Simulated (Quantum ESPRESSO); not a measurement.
# Band extrema and thermoelectric coefficients of Si, part 4 of 5

How do electrons and holes move in Si? Find the band edges, their curvature and the transport coefficients against doping.

Quantum ESPRESSO 7.5; DFT PBEsol, scalar-relativistic, plane waves, GBRV ultrasoft pseudopotentials.

So far, gap on the ground-state mesh (eV): step 2 (a first look on a coarse mesh) 0.594; step 3 (relaxing the structure) 0.476. The relaxed cell has a = 5.432 Å (conventional setting).

## (6) Bands along a path

The levels are followed along a path through the zone.

A path through the symmetry points, for the eye.

bands.in

```
 &control
  verbosity = 'high'
    calculation='bands',
    prefix='x',
    outdir='./tmp',
    pseudo_dir='./pseudo',
 /
 &system
  nbnd = 12
    ibrav=0,
    nat=2,
    ntyp=1,
    ecutwfc=40.0,
    ecutrho=240.0,
    occupations='fixed',
 /
 &electrons
  diago_full_acc = .true.
  diago_thr_init = 1.0d-9
    conv_thr=1.0d-12,
    mixing_beta=0.7,
    electron_maxstep=100,
 /
ATOMIC_SPECIES
 Si     28.0850  Si.upf
CELL_PARAMETERS angstrom
     0.000000000    2.716060276    2.716060276
     2.716060276    0.000000000    2.716060276
     2.716060276    2.716060276    0.000000000
ATOMIC_POSITIONS crystal
 Si     0.000000000   0.000000000   0.000000000
 Si     0.250000000   0.250000000   0.250000000
K_POINTS crystal
 50
   0.000000000  0.000000000  0.000000000 1
   0.062500000  0.000000000  0.062500000 1
   0.125000000  0.000000000  0.125000000 1
   0.187500000  0.000000000  0.187500000 1
   0.250000000  0.000000000  0.250000000 1
   0.312500000  0.000000000  0.312500000 1
   0.375000000  0.000000000  0.375000000 1
   0.437500000  0.000000000  0.437500000 1
      [... 42 more points cut here ...]
```

Command:

```sh
$ OMP_NUM_THREADS=1 mpirun -n 4 pw.x -nk 4 -in bands.in > bands.out
```

What it wrote:

```text
[banner, memory and clock lines left out]
Program PWSCF v.7.5

     Atomic positions and unit cell read from directory:
     ./tmp/x.save/

     Message from routine setup:
     using ibrav=0 with symmetry is DISCOURAGED, use correct ibrav instead

     G-vector sticks info

     bravais-lattice index     =            0
     lattice parameter (alat)  =       7.2586  a.u.
     unit-cell volume          =     270.4237 (a.u.)^3
     number of atoms/cell      =            2
     number of atomic types    =            1
     number of electrons       =         8.00
     number of Kohn-Sham states=           12
     kinetic-energy cutoff     =      40.0000  Ry
     charge density cutoff     =     240.0000  Ry
     Exchange-correlation= SLA  PW   PSX  PSC
                           (   1   4  10   8   0   0   0)

     celldm(1)=   7.258607  celldm(2)=   0.000000  celldm(3)=   0.000000
     celldm(4)=   0.000000  celldm(5)=   0.000000  celldm(6)=   0.000000

     crystal axes: (cart. coord. in units of alat)
               a(1) = (   0.000000   0.707107   0.707107 )
               a(2) = (   0.707107   0.000000   0.707107 )
               a(3) = (   0.707107   0.707107   0.000000 )

     reciprocal axes: (cart. coord. in units 2 pi/alat)
               b(1) = ( -0.707107  0.707107  0.707107 )
               b(2) = (  0.707107 -0.707107  0.707107 )
               b(3) = (  0.707107  0.707107 -0.707107 )

     PseudoPot. # 1 for Si read from file:
     ./pseudo/Si.upf
     Pseudo is Ultrasoft + core correction, Zval =  4.0
     Using radial grid of  899 points,  6 beta functions with:
                l(1) =   0
                l(2) =   0
                l(3) =   1
                l(4) =   1
                l(5) =   2
                l(6) =   2
     Q(r) pseudized with  8 coefficients,  rinner =    0.900   0.900   0.900
                                                       0.900   0.900

     atomic species   valence    mass     pseudopotential
     Si                4.00    28.08500     Si( 1.00)

     48 Sym. Ops., with inversion, found (24 have fractional translation)

   Cartesian axes

     site n.     atom                  positions (alat units)
         1        Si     tau(   1) = (   0.0000000   0.0000000   0.0000000  )
         2        Si     tau(   2) = (   0.3535534   0.3535534   0.3535534  )

   Crystallographic axes

     site n.     atom                  positions (cryst. coord.)
         1        Si     tau(   1) = (  0.0000000  0.0000000  0.0000000  )
         2        Si     tau(   2) = (  0.2500000  0.2500000  0.2500000  )

     number of k points=    50
                       cart. coord. in units 2pi/alat
        k(    1) = (   0.0000000   0.0000000   0.0000000), wk =   0.0400000
        k(    2) = (   0.0000000   0.0883883   0.0000000), wk =   0.0400000
        k(    3) = (   0.0000000   0.1767767   0.0000000), wk =   0.0400000
        k(    4) = (  -0.0000000   0.2651650   0.0000000), wk =   0.0400000
        k(    5) = (   0.0000000   0.3535534   0.0000000), wk =   0.0400000
        k(    6) = (   0.0000000   0.4419417  -0.0000000), wk =   0.0400000
        [...]

                       cryst. coord.
        k(    1) = (   0.0000000   0.0000000   0.0000000), wk =   0.0400000
        k(    2) = (   0.0625000   0.0000000   0.0625000), wk =   0.0400000
        k(    3) = (   0.1250000   0.0000000   0.1250000), wk =   0.0400000
        k(    4) = (   0.1875000   0.0000000   0.1875000), wk =   0.0400000
        k(    5) = (   0.2500000   0.0000000   0.2500000), wk =   0.0400000
        k(    6) = (   0.3125000   0.0000000   0.3125000), wk =   0.0400000
        [...]

     Dense  grid:    16889 G-vectors     FFT dimensions: (  36,  36,  36)

     Smooth grid:     9305 G-vectors     FFT dimensions: (  32,  32,  32)

     Dynamical RAM for                 wfc:       0.21 MB

     Dynamical RAM for     wfc (w. buffer):       0.21 MB

     Dynamical RAM for           str. fact:       0.26 MB

     Dynamical RAM for           local pot:       0.00 MB

     Dynamical RAM for          nlocal pot:       0.63 MB

     Dynamical RAM for                qrad:       1.24 MB

     Dynamical RAM for          rho,v,vnew:       1.84 MB

     Dynamical RAM for           G-vectors:       1.04 MB

     Dynamical RAM for          h,s,v(r/c):       0.03 MB

     Dynamical RAM for          <psi|beta>:       0.01 MB

     Dynamical RAM for                 psi:       0.42 MB

     Dynamical RAM for                hpsi:       0.42 MB

     Dynamical RAM for                spsi:       0.42 MB

     Dynamical RAM for      wfcinit/wfcrot:       0.43 MB

     Dynamical RAM for           addusdens:      12.30 MB

     The potential is recalculated from file :
     ./tmp/x.save/charge-density

     Starting wfcs are    8 randomized atomic wfcs +    4 random wfcs

     Band Structure Calculation
     Davidson diagonalization with overlap

     Computing kpt #:     1  of    13 on this pool

     Computing kpt #:     2  of    13 on this pool

     Computing kpt #:     3  of    13 on this pool

     Computing kpt #:     4  of    13 on this pool

     Computing kpt #:     5  of    13 on this pool

     Computing kpt #:     6  of    13 on this pool

     Computing kpt #:     7  of    13 on this pool

     Computing kpt #:     8  of    13 on this pool

     Computing kpt #:     9  of    13 on this pool

     Computing kpt #:    10  of    13 on this pool

     Computing kpt #:    11  of    13 on this pool

     Computing kpt #:    12  of    13 on this pool

     Computing kpt #:    13  of    13 on this pool

     ethr =  1.00E-09,  avg # of iterations = 35.9

     End of band structure calculation

          k = 0.0000 0.0000 0.0000 (  1139 PWs)   bands (ev):

    -5.8430   6.1395   6.1395   6.1395   8.6600   8.6600   8.6600   9.4387
    13.8404  13.8404  13.8493  17.2412

          k = 0.0000 0.0884 0.0000 (  1183 PWs)   bands (ev):

    -5.7744   5.7157   5.8722   5.8722   8.4911   9.0109   9.0109   9.8427
    13.3363  13.9159  14.1528  17.3611

          k = 0.0000 0.1768 0.0000 (  1163 PWs)   bands (ev):

    -5.5694   4.7999   5.3224   5.3224   8.0856   9.8088   9.8088  10.4718
    12.5840  14.1423  14.9576  17.7182

          k =-0.0000 0.2652 0.0000 (  1170 PWs)   bands (ev):

    -5.2296   3.7315   4.7458   4.7458   7.6118  10.1163  10.7916  10.7916
    12.9647  14.5193  16.0797  18.2978

     [... levels at further points cut ...]
          k = 0.0000 0.7071 0.0000 (  1162 PWs)   bands (ev):

    -1.6877  -1.6877   3.2676   3.2676   6.7395   6.7395  16.1873  16.1873
    17.0733  17.0733  18.6304  18.6304

     XML data file, pseudopotentials, collected wavefunctions
```

It took 3 s on 4 MPI ranks of Arm Neoverse V1, shared host; peak memory 0.08 GiB.

The electronic bands at the labelled points (eV, zero at the Fermi or highest occupied level of the dense run; v1 is the highest filled band, c1 the lowest empty one):

```csv
point,v3,v2,v1,c1,c2,c3,c4
Γ,0.00,0.00,0.00,2.52,2.52,2.52,3.30
halfway,-3.52,-1.91,-1.91,1.04,3.03,5.72,5.72
X,-7.83,-2.87,-2.87,0.60,0.60,10.05,10.05
halfway,-7.68,-3.57,-2.76,0.73,1.76,9.00,9.38
U,-7.24,-4.36,-2.44,1.10,4.05,7.42,7.95
jump to K,-7.24,-4.36,-2.44,1.10,4.05,7.42,7.95
halfway,-4.21,-2.82,-0.74,2.91,3.78,4.06,5.61
Γ,0.00,0.00,0.00,2.52,2.52,2.52,3.30
halfway,-3.95,-0.77,-0.77,1.96,3.46,3.46,6.83
L,-7.01,-1.20,-1.20,1.46,3.28,3.28,7.52
halfway,-6.81,-3.49,-2.18,3.00,3.05,5.86,7.04
W,-7.66,-3.90,-3.90,4.18,4.18,4.94,4.94
halfway,-7.75,-3.46,-3.46,1.88,1.88,7.78,7.78
X,-7.83,-2.87,-2.87,0.60,0.60,10.05,10.05
```

The electronic bands as a text plot (rows in eV, shown from -7.8 to 3.3 only):

```
    3.1 |++   ++                +++++ ++ +++     +++++++    +
    2.6 |+                    ++   ++++++++          +
    2.1 | +++   ++      +   ++             ++       +
    1.7 |    +         +   +                 +++++++         +
    1.2 |     ++  +      ++                                   +
    0.7 |       ++ ++++++                                      ++
    0.3 |         +++
   -0.2 |**                      **********
   -0.6 | ***                   *    *  *  **
   -1.1 |                     **   **        *******
   -1.6 |  ***              **           **       ****
   -2.0 |     **           *     ****               * *
   -2.5 |    *  ***     ***                            *
   -3.0 |          *****        ***        *         *  *      **
   -3.4 |     **       *      **                      *  *   **
   -3.9 |               *                   *          *  ***
   -4.4 |                *****  *                       **
   -4.8 |       **                           **
   -5.3 |                     **
   -5.7 |         *
   -6.2 |                   **                 *
   -6.7 |          **      *                    *    ***
   -7.1 |                 *                      ****   **
   -7.6 |            *****                                *******
         Γ           X  U|K            Γ         L        W     X
```

The path shows an indirect gap of 0.47 eV (valence top at Γ, conduction bottom between Γ and X). The least direct gap is 2.52 eV.

## (7) Search between mesh points

An extremum need not lie on a mesh point. Small steps around each candidate give slope and curvature, and a Newton step moves towards the true extremum.

bands.in

```
 &control
  verbosity = 'high'
    calculation='bands',
    prefix='x',
    outdir='./tmp',
    pseudo_dir='./pseudo',
 /
 &system
  nbnd = 12
    ibrav=0,
    nat=2,
    ntyp=1,
    ecutwfc=40.0,
    ecutrho=240.0,
    occupations='fixed',
 /
 &electrons
  diago_full_acc = .true.
  diago_thr_init = 1.0d-9
    conv_thr=1.0d-12,
    mixing_beta=0.7,
    electron_maxstep=100,
 /
ATOMIC_SPECIES
 Si     28.0850  Si.upf
CELL_PARAMETERS angstrom
     0.000000000    2.716060276    2.716060276
     2.716060276    0.000000000    2.716060276
     2.716060276    2.716060276    0.000000000
ATOMIC_POSITIONS crystal
 Si     0.000000000   0.000000000   0.000000000
 Si     0.250000000   0.250000000   0.250000000
K_POINTS crystal
 19
   0.000000000  0.444444444  0.444444444 1
   0.000000000  0.468500706  0.468500706 1
   0.024056261  0.444444444  0.468500706 1
   0.024056261  0.468500706  0.444444444 1
   0.017010345  0.461454790  0.478465135 1
  -0.017010345  0.461454790  0.444444444 1
   0.017010345  0.478465135  0.461454790 1
  -0.017010345  0.444444444  0.461454790 1
   0.034020691  0.461454790  0.461454790 1
   0.000000000  0.427434099  0.461454790 1
   0.000000000  0.420388183  0.420388183 1
  -0.024056261  0.444444444  0.420388183 1
  -0.024056261  0.420388183  0.444444444 1
  -0.017010345  0.427434099  0.410423754 1
   0.017010345  0.427434099  0.444444444 1
  -0.017010345  0.410423754  0.427434099 1
   0.017010345  0.444444444  0.427434099 1
  -0.034020691  0.427434099  0.427434099 1
   0.000000000  0.461454790  0.427434099 1
```

What it wrote:

```text
[banner, memory and clock lines left out]
Program PWSCF v.7.5

     Atomic positions and unit cell read from directory:
     ./tmp/x.save/

     Message from routine setup:
     using ibrav=0 with symmetry is DISCOURAGED, use correct ibrav instead

     G-vector sticks info

     bravais-lattice index     =            0
     lattice parameter (alat)  =       7.2586  a.u.
     unit-cell volume          =     270.4237 (a.u.)^3
     number of atoms/cell      =            2
     number of atomic types    =            1
     number of electrons       =         8.00
     number of Kohn-Sham states=           12
     kinetic-energy cutoff     =      40.0000  Ry
     charge density cutoff     =     240.0000  Ry
     Exchange-correlation= SLA  PW   PSX  PSC
                           (   1   4  10   8   0   0   0)

     celldm(1)=   7.258607  celldm(2)=   0.000000  celldm(3)=   0.000000
     celldm(4)=   0.000000  celldm(5)=   0.000000  celldm(6)=   0.000000

     crystal axes: (cart. coord. in units of alat)
               a(1) = (   0.000000   0.707107   0.707107 )
               a(2) = (   0.707107   0.000000   0.707107 )
               a(3) = (   0.707107   0.707107   0.000000 )

     reciprocal axes: (cart. coord. in units 2 pi/alat)
               b(1) = ( -0.707107  0.707107  0.707107 )
               b(2) = (  0.707107 -0.707107  0.707107 )
               b(3) = (  0.707107  0.707107 -0.707107 )

     PseudoPot. # 1 for Si read from file:
     ./pseudo/Si.upf
     Pseudo is Ultrasoft + core correction, Zval =  4.0
     Using radial grid of  899 points,  6 beta functions with:
                l(1) =   0
                l(2) =   0
                l(3) =   1
                l(4) =   1
                l(5) =   2
                l(6) =   2
     Q(r) pseudized with  8 coefficients,  rinner =    0.900   0.900   0.900
                                                       0.900   0.900

     atomic species   valence    mass     pseudopotential
     Si                4.00    28.08500     Si( 1.00)

     48 Sym. Ops., with inversion, found (24 have fractional translation)

   Cartesian axes

     site n.     atom                  positions (alat units)
         1        Si     tau(   1) = (   0.0000000   0.0000000   0.0000000  )
         2        Si     tau(   2) = (   0.3535534   0.3535534   0.3535534  )

   Crystallographic axes

     site n.     atom                  positions (cryst. coord.)
         1        Si     tau(   1) = (  0.0000000  0.0000000  0.0000000  )
         2        Si     tau(   2) = (  0.2500000  0.2500000  0.2500000  )

     number of k points=    19
                       cart. coord. in units 2pi/alat
        k(    1) = (   0.6285394   0.0000000  -0.0000000), wk =   0.1052632
        k(    2) = (   0.6625601  -0.0000000   0.0000000), wk =   0.1052632
        k(    3) = (   0.6285394   0.0340207  -0.0000000), wk =   0.1052632
        k(    4) = (   0.6285394  -0.0000000   0.0340207), wk =   0.1052632
        k(    5) = (   0.6525956   0.0240563   0.0000000), wk =   0.1052632
        k(    6) = (   0.6525956  -0.0240563   0.0000000), wk =   0.1052632
        [...]

                       cryst. coord.
        k(    1) = (   0.0000000   0.4444444   0.4444444), wk =   0.1052632
        k(    2) = (  -0.0000000   0.4685007   0.4685007), wk =   0.1052632
        k(    3) = (   0.0240563   0.4444444   0.4685007), wk =   0.1052632
        k(    4) = (   0.0240563   0.4685007   0.4444444), wk =   0.1052632
        k(    5) = (   0.0170103   0.4614548   0.4784651), wk =   0.1052632
        k(    6) = (  -0.0170103   0.4614548   0.4444444), wk =   0.1052632
        [...]

     Dense  grid:    16889 G-vectors     FFT dimensions: (  36,  36,  36)

     Smooth grid:     9305 G-vectors     FFT dimensions: (  32,  32,  32)

     Dynamical RAM for                 wfc:       0.21 MB

     Dynamical RAM for     wfc (w. buffer):       0.21 MB

     Dynamical RAM for           str. fact:       0.26 MB

     Dynamical RAM for           local pot:       0.00 MB

     Dynamical RAM for          nlocal pot:       0.63 MB

     Dynamical RAM for                qrad:       1.24 MB

     Dynamical RAM for          rho,v,vnew:       1.84 MB

     Dynamical RAM for           G-vectors:       1.04 MB

     Dynamical RAM for          h,s,v(r/c):       0.03 MB

     Dynamical RAM for          <psi|beta>:       0.01 MB

     Dynamical RAM for                 psi:       0.42 MB

     Dynamical RAM for                hpsi:       0.42 MB

     Dynamical RAM for                spsi:       0.42 MB

     Dynamical RAM for      wfcinit/wfcrot:       0.43 MB

     Dynamical RAM for           addusdens:      12.30 MB

     The potential is recalculated from file :
     ./tmp/x.save/charge-density

     Starting wfcs are    8 randomized atomic wfcs +    4 random wfcs

     Band Structure Calculation
     Davidson diagonalization with overlap

     Computing kpt #:     1  of     5 on this pool

     Computing kpt #:     2  of     5 on this pool

     Computing kpt #:     3  of     5 on this pool

     Computing kpt #:     4  of     5 on this pool

     Computing kpt #:     5  of     5 on this pool

     ethr =  1.00E-09,  avg # of iterations = 36.3

     End of band structure calculation

          k = 0.6285 0.0000-0.0000 (  1154 PWs)   bands (ev):

    -2.5156  -0.7956   3.3165   3.3165   6.6155   7.0105  15.4348  15.4348
    17.6334  17.8411  17.8411  18.1442

          k = 0.6626-0.0000 0.0000 (  1162 PWs)   bands (ev):

    -2.1658  -1.1890   3.2833   3.2833   6.6518   6.8745  15.8579  15.8579
    17.4084  17.4084  18.0513  18.5709

          k = 0.6285 0.0340-0.0000 (  1154 PWs)   bands (ev):

    -2.5097  -0.7958   3.2790   3.2920   6.6762   7.0637  15.2577  15.4338
    17.6056  17.7103  17.7900  18.3021

          k = 0.6285-0.0000 0.0340 (  1154 PWs)   bands (ev):

    -2.5097  -0.7958   3.2790   3.2920   6.6762   7.0637  15.2577  15.4338
    17.6056  17.7103  17.7900  18.3021

     [... levels at further points cut ...]
          k = 0.6285-0.0241 0.0241 (  1154 PWs)   bands (ev):

    -2.5098  -0.7958   3.2476   3.3246   6.6701   7.0688  15.3343  15.3516
    17.6751  17.6958  17.7547  18.2732

     XML data file, pseudopotentials, collected wavefunctions
```

Wall time 1.6 s (4 MPI ranks); peak memory 0.08 GiB.

## (8) Locating the extrema

bands.in

```
 &control
  verbosity = 'high'
    calculation='bands',
    prefix='x',
    outdir='./tmp',
    pseudo_dir='./pseudo',
 /
 &system
  nbnd = 12
    ibrav=0,
    nat=2,
    ntyp=1,
    ecutwfc=40.0,
    ecutrho=240.0,
    occupations='fixed',
 /
 &electrons
  diago_full_acc = .true.
  diago_thr_init = 1.0d-9
    conv_thr=1.0d-12,
    mixing_beta=0.7,
    electron_maxstep=100,
 /
ATOMIC_SPECIES
 Si     28.0850  Si.upf
CELL_PARAMETERS angstrom
     0.000000000    2.716060276    2.716060276
     2.716060276    0.000000000    2.716060276
     2.716060276    2.716060276    0.000000000
ATOMIC_POSITIONS crystal
 Si     0.000000000   0.000000000   0.000000000
 Si     0.250000000   0.250000000   0.250000000
K_POINTS crystal
 19
   0.000000000  0.425271625  0.425271625 1
   0.000000000  0.433290379  0.433290379 1
   0.008018754  0.425271625  0.433290379 1
   0.008018754  0.433290379  0.425271625 1
   0.005670115  0.430941740  0.436611855 1
  -0.005670115  0.430941740  0.425271625 1
   0.005670115  0.436611855  0.430941740 1
  -0.005670115  0.425271625  0.430941740 1
   0.011340230  0.430941740  0.430941740 1
   0.000000000  0.419601510  0.430941740 1
   0.000000000  0.417252871  0.417252871 1
  -0.008018754  0.425271625  0.417252871 1
  -0.008018754  0.417252871  0.425271625 1
  -0.005670115  0.419601510  0.413931395 1
   0.005670115  0.419601510  0.425271625 1
  -0.005670115  0.413931395  0.419601510 1
   0.005670115  0.425271625  0.419601510 1
  -0.011340230  0.419601510  0.419601510 1
   0.000000000  0.430941740  0.419601510 1
```

What it wrote:

```text
[banner, memory and clock lines left out]
Program PWSCF v.7.5

     Atomic positions and unit cell read from directory:
     ./tmp/x.save/

     Message from routine setup:
     using ibrav=0 with symmetry is DISCOURAGED, use correct ibrav instead

     G-vector sticks info

     bravais-lattice index     =            0
     lattice parameter (alat)  =       7.2586  a.u.
     unit-cell volume          =     270.4237 (a.u.)^3
     number of atoms/cell      =            2
     number of atomic types    =            1
     number of electrons       =         8.00
[...]
17.4468  17.9369  18.0515  18.0515

          k = 0.6014 0.0113-0.0000 (  1152 PWs)   bands (ev):

    -2.7834  -0.4755   3.3516   3.3535   6.6120   7.1456  15.0584  15.0789
    17.3256  17.7900  18.1726  18.2091

          k = 0.6014-0.0000 0.0113 (  1152 PWs)   bands (ev):

    -2.7834  -0.4755   3.3516   3.3535   6.6120   7.1456  15.0584  15.0789
    17.3256  17.7900  18.1726  18.2091

     [... levels at further points cut ...]
          k = 0.6014-0.0080 0.0080 (  1152 PWs)   bands (ev):

    -2.7834  -0.4755   3.3483   3.3569   6.6120   7.1456  15.0680  15.0692
    17.3259  17.7896  18.1893  18.1924

     XML data file, pseudopotentials, collected wavefunctions
```

Wall time 1.6 s (4 MPI ranks); peak memory 0.09 GiB; 5.9 s of CPU time.

[end of part 4 of 5]

[Launcher and loader lines and one remark on files are left out of these logs.]

[Logs are printed without paths, hosts, clocks, repeated set-up lines and the standing remarks that a program may print on its own settings, such as how far it seeks lower states.]

[Hosts, paths, dates, database ids (printed as entryN), source tags and the programs' standing remarks are cut or masked in the printed files.]
